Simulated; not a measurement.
# Band gap of OsClF (1T monolayer (Janus)) from density functionals to GW, part 2 of 2

Aim: the gap of OsClF (1T monolayer (Janus)) at several levels of theory on one structure, with the time that each takes.

Density functionals, hybrids and G0W0, plane waves, PAW. Known limits of the many-body steps: finite bands, screening cutoff and k mesh; no spin-orbit coupling in G0W0; no spin polarisation; screening cutoff under 40 eV in some runs; crude mesh.

So far. Step 5 (PBE0 on the 6×6×1 mesh): Over mesh and listed points the gap is 3.790 eV, from k = (0.150, 0.000, 0.000) to k = (0.233, 0.233, 0.000). The least direct gap found is 4.172 eV, at k = (0.167, 0.167, 0.000). On the 6×6×1 mesh alone the same run gives 3.839 eV, so that mesh misses an edge of PBE0: 3.839 − 3.790 = +0.049 eV. PBE0 against HSE06: 3.790 − 3.015 = +0.775 eV, with the same mesh, files and cutoff, and both edges at the same k points.

In doubt: masses and optical values from hybrid runs of this build are listed as unsure, which bears on the screening that GW takes from such a start.

## (7) G0W0@HSE06, 6×6×1 mesh, 173 empty bands, screening to 42 eV

This step: G0W0 on HSE06, plane waves, PAW.

input.yaml reads:

```yaml
crystal:
  lattice:
    - [3.436665523, 0.0, 0.0]
    - [-1.7183327615, 2.9762396473, 0.0]
    - [0.0, 0.0, 27.4]
  atoms:
    - { symbol: Os, position: [0.0, 0.0, 0.4997844686] }
    - { symbol: F, position: [0.3333333333, 0.6666666667, 0.5383268883] }
    - { symbol: Cl, position: [0.6666666667, 0.3333333333, 0.4616731117] }
  periodic: [true, true, false]
kpoints:
  mp_grid: { grid: [6, 6, 1] }
hamiltonian:
  xc: hse06
scf:
  occupations: { method: fixed }
gw:
  n_empty_bands: 173
  ecut_chi: 42.0
  qp_bands: [v2, c2]
  qp_kpoints: band_edges
  screening: { model: contour_deformation }
```

Command:

```console
$ dft run input.yaml --threads 8 --pin off --max-ram 13824MiB --backend cpu --events-out ev --progress --plain --runs-dir out
```

Numbers of over 12 decimals in the logs are rounded to 6 here.

What it wrote:

```text
[...]
Crystal: 3 atoms, lattice volume = 280.257 Å³
Basis set: ecut = 420 eV, 5431 PW (Γ)
Bands: 19, of which v1, the nominal top of the filled ones, is band 15 counted from 1 (14 counted from 0)
Symmetry: 6 space group operations
[...]
k-points: 7 of 36 (time reversal used)
[...]
SCF iter   1: F=—  HF=-13269.885960 eV  |F-HF|=—  |Δ(HF+E_count)|=         —  Δρ=4.32e-3  dr2=1.05e-1  ethr=1.77e-3  ⟨swp⟩=13.6  Hψ=716  notcnv=0
[...]
1    16     -2.2938   -13.9677    -3.5659   -18.6973  0.7922    -1.0956    -1.1300  root
     1    17     -1.5497   -16.7587    -4.0270   -22.0933  0.7637    -0.1794    -0.2422  root
[...]
6    14     -6.4223   -26.6795     2.9767   -23.9337  0.7657    -6.1925    -6.1914  root
     6    15     -6.1315   -26.8400     3.3103   -23.7477  0.7663    -5.9145    -5.9135  root
     6    16     -2.6093   -16.7125    -3.5063   -21.4951  0.7801    -1.2901    -1.3329  root
     6    17     -1.5225   -18.2780    -4.4083   -23.9430  0.7527    -0.2035    -0.2657  root
[key lines of the parts left out:]
Free energy (F): -13272.060986 eV
Fermi energy:    -5.711967 eV
```

It took 2.8 min on 8 threads of Arm Neoverse N1, shared host; peak memory 3.5 GiB; 20 min of CPU time.

This step gave:

```
bands summed                                    : 188
plane waves in the screening matrix             : 167
G0W0 gap over the corrected points              : 4.130 eV
k of the valence top                            : 0, 0.1667, 0
k of the conduction bottom                      : 0, 0.3333, 0
starting gap on the mesh                        : 3.061 eV
Z at the valence top                            : 0.7694
Z at the conduction bottom                      : 0.7869
least direct G0W0 gap over the corrected points : 4.378 eV
```

Over all 7 irreducible mesh points the G0W0 gap is 4.130 eV, from k = (0.000, 0.167, 0.000) to k = (0.000, 0.333, 0.000). The HSE06 gap of this run on the mesh is 3.061 eV. Other states bound it: the two that bound the G0W0 gap lie 3.093 eV apart in HSE06, so state for state the correction is 4.130 − 3.093 = +1.037 eV, while gap against gap it is 4.130 − 3.061 = +1.069 eV. G0W0@HSE06 against G0W0@PBEsol with 188 bands (a further run, in the table below): 4.130 − 2.525 = +1.605 eV. Mesh, set of files and cutoffs are the same, but the conduction bottom lies at another k point, so this need not be the shift of one pair of states.

## (8) Gap and time by level

Each gap is the least one over the points named; times are wall times on shared hosts, not benchmarks. A G0W0 time includes the run's own self-consistent start. Runs with listed points see these and the mesh alone, so an edge that moves elsewhere is missed. Rows marked * are further runs, not shown as steps, whose inputs differ from the G0W0 step on the same start in the columns given; solver thresholds can differ too. Rows marked ? have an edge level that the program doubts.

```csv
level,mesh,"files, cutoff","bands summed, screening",points,gap (eV),valence top,conduction bottom,least direct gap (eV),time
PBEsol,6×6×1,"soft_2 PAW, 420 eV",-,mesh and path,1.373,"(0.150, 0.000, 0.000)","(0.233, 0.233, 0.000)",1.742,3.7 s
PBEsol+SOC,9×9×1,"soft_2 PAW, 420 eV",-,mesh and path,1.133,"(0.100, 0.100, 0.000)","(0.200, 0.200, 0.000)",1.342,22 s
HSE06,6×6×1,"soft_2 PAW, 420 eV",-,mesh and listed points,3.015,"(0.150, 0.000, 0.000)","(0.233, 0.233, 0.000)",3.396,70 s
PBE0,6×6×1,"soft_2 PAW, 420 eV",-,mesh and listed points,3.790,"(0.150, 0.000, 0.000)","(0.233, 0.233, 0.000)",4.172,71 s
G0W0@PBEsol*?,6×6×1,"soft_2 PAW, 420 eV","76, 21 eV",all 7 irreducible mesh points,2.633,"(0.000, 0.167, 0.000)","(0.000, -0.500, 0.000)",2.786,13 s
G0W0@PBEsol*,6×6×1,"soft_2 PAW, 420 eV","188, 42 eV",all 7 irreducible mesh points,2.525,"(0.000, 0.167, 0.000)","(0.000, -0.500, 0.000)",2.753,36 s
G0W0@PBEsol,6×6×1,"soft_2 PAW, 420 eV","387, 70 eV",all 7 irreducible mesh points,2.551,"(0.000, 0.167, 0.000)","(0.000, -0.500, 0.000)",2.800,2.4 min
G0W0@PBEsol*,6×6×1,"soft_2 PAW, 420 eV","699, 105 eV",all 7 irreducible mesh points,2.569,"(0.000, 0.167, 0.000)","(0.167, 0.333, 0.000)",2.818,9.3 min
G0W0@PBEsol*,9×9×1,"soft_2 PAW, 420 eV","188, 42 eV",all 12 irreducible mesh points,2.504,"(0.000, 0.111, 0.000)","(0.222, 0.222, 0.000)",2.754,2.2 min
G0W0@PBEsol*,3×3×1,"soft_2 PAW, 420 eV","188, 42 eV",all 3 irreducible mesh points,2.976,Γ,"(0.000, 0.333, 0.000)",3.222,11 s
G0W0@HSE06,6×6×1,"soft_2 PAW, 420 eV","188, 42 eV",all 7 irreducible mesh points,4.130,"(0.000, 0.167, 0.000)","(0.000, 0.333, 0.000)",4.378,2.8 min
```

## (9) Summary of results

```yaml
pbesol_over_mesh_and_path: 1.373 eV
pbesol_soc_over_mesh_and_path: 1.133 eV
hse06_over_mesh_and_listed_points: 3.015 eV
pbe0_over_mesh_and_listed_points: 3.790 eV
g0w0_pbesol_387_bands_6x6x1_over_all_7_irreducible_mesh_points: 2.551 eV
g0w0_hse06_over_all_7_irreducible_mesh_points: 4.130 eV
known_limits: finite bands, screening cutoff and k mesh; no spin-orbit coupling in G0W0; no spin polarisation; screening cutoff under 40 eV in some runs; crude mesh
```

What this shows: The rows run from 1.133 eV (PBEsol+SOC) to 4.130 eV (G0W0@HSE06). They differ in mesh, bands and screening cutoff of G0W0 and the points over which the gap was sought as well as in level, so only pairs that share these are like for like. HSE06 against PBEsol: 3.015 − 1.373 = +1.642 eV, with the same mesh, files and cutoff, and both edges at the same k points. PBE0 against HSE06: 3.790 − 3.015 = +0.775 eV, with the same mesh, files and cutoff, and both edges at the same k points. G0W0@PBEsol (387 bands, 6×6×1) moves the gap of its own start on the mesh by 2.551 − 1.424 = +1.127 eV, between the same two levels. Over mesh and path, PBEsol puts the valence top at k = (0.150, 0.000, 0.000) and conduction bottom at k = (0.233, 0.233, 0.000), where no G0W0 correction was computed. The G0W0 gap over the whole zone is therefore not known from this run; at its settings it can only be equal to or under the 2.551 eV found, and no correction is carried over from another point. For the start itself the gap is 1.373 eV over mesh and path and 1.424 eV on the mesh of the G0W0 run. G0W0@HSE06 moves the gap of its own start on the mesh by 4.130 − 3.061 = +1.069 eV, with other states at the edges (they lie 3.093 eV apart at the start). Over mesh and listed points, HSE06 puts the valence top at k = (0.150, 0.000, 0.000) and conduction bottom at k = (0.233, 0.233, 0.000), where no G0W0 correction was computed. The G0W0 gap over the whole zone is therefore not known from this run; at its settings it can only be equal to or under the 4.130 eV found, and no correction is carried over from another point. For the start itself the gap is 3.015 eV over mesh and listed points and 3.061 eV on the mesh of the G0W0 run. What spin-orbit coupling does to the G0W0 levels was not computed, so no sum with the G0W0 gap is formed. For G0W0@PBEsol: from 76 bands and 21 eV to 699 bands and 105 eV the gap moves by 2.569 − 2.633 = −0.064 eV (rung by rung 2.633, 2.525, 2.551, 2.569 eV); bands and screening cutoff rise together, so their parts are not told apart. The states that bound the gap change along the series, so no limit is drawn and it is not known. The other G0W0 rows are shown at one basis each (188 bands), so their distance from the limit is not known here. With the 9×9×1 mesh in place of the 6×6×1 mesh and all else as in the G0W0@PBEsol row with 188 bands, the gap differs by 2.504 − 2.525 = −0.021 eV, and that of the start by 1.372 − 1.424 = −0.052 eV; an edge lies at another k point, so this need not be the shift of one pair of states. With the 3×3×1 mesh in place of the 6×6×1 mesh and all else as in the G0W0@PBEsol row with 188 bands, the gap differs by 2.976 − 2.525 = +0.451 eV, and that of the start by 1.616 − 1.424 = +0.192 eV; an edge lies at another k point, so this need not be the shift of one pair of states. For G0W0@PBEsol (387 bands, 6×6×1): the program marks 1 of the 28 corrected levels as in doubt (Z under floor), neither edge state among them. The G0W0 runs are scalar-relativistic. The runs have no spin polarisation, and the cell holds Os; whether a magnetic state lies lower is not shown here. Where d states form a band edge, one-shot GW is known to depend on its start; the orbital character of the edges was not analysed here. G0W0 is shown with one set of atomic data (soft_2 PAW), so the error from the files is not known here. A screening cutoff under 40 eV is crude: G0W0@PBEsol with 76 bands at 21 eV. The 3×3×1 mesh is crude for this cell: the images of its supercell lie only 10 Å apart.

[Paths, hosts, dates, memory and timing lines, banners, echoed tables and standing remarks are left out of the program output.]

[Logs are printed without paths, hosts, clocks, repeated set-up lines and the standing remarks that a program may print on its own settings, such as how far it seeks lower states.]

[Runs of the session that timed out or met a known fault of the program may be left out.]

[Cells called generated may have been cut or substituted from an entry of the Crystallography Open Database or the Materials Project.]

[Hosts, paths, dates, database ids (printed as entryN), source tags and the programs' standing remarks are cut or masked in the printed files.]
